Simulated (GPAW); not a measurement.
Entries from a set of simulations; values are calculated unless marked as measured.

```
S/W(110): simulated STM images
1.0
     2.23446   -1.58000    0.00000
     2.23446    1.58000    0.00000
     0.00000    0.00000   25.01923
W S
4 1
Direct
  0.00000 0.00000 0.31975
  0.50000 0.50000 0.40906
  0.00000 0.00000 0.49916
  0.50000 0.50000 0.59059
  0.00000 0.00000 0.66454
# method: GPAW, PAW setups; slab in vacuum (and 1 further level or step)
# program: GPAW 26.7.0
# settings of one run: mode pw, cutoff 400 eV, PBE, k mesh (12, 12), fermi-dirac smearing, smearing width 0.1 eV, nbands 160, dipole on, probe 5.8 Å, height 3.5 Å, STM (-1.5, 2) V
# cost: 3 runs, 24 min in all on 1 thread of Intel Xeon Platinum 8488C (Sapphire Rapids), shared host (the runs of this entry)
# notes: The images are of Tersoff-Hamann type: an s-wave tip, no tip-sample forces, heights closer than in a microscope. The in-plane lattice was kept as typed, which isn’t the functional’s own and leaves some strain; spin-orbit coupling and temperature are left out.
# work function, upper and lower face: 4.288 and 4.884 eV
# dipole along the normal: 0.0234 e Å
# corrugation at -1.5 V: 0.0616 Å
# corrugation at 2 V: 0.0119 Å
```

[Logs are printed without paths, hosts, clocks, repeated set-up lines and the standing remarks that a program may print on its own settings, such as how far it seeks lower states.]

[Hosts, paths, dates, database ids (printed as entryN), source tags and the programs' standing remarks are cut or masked in the printed files.]
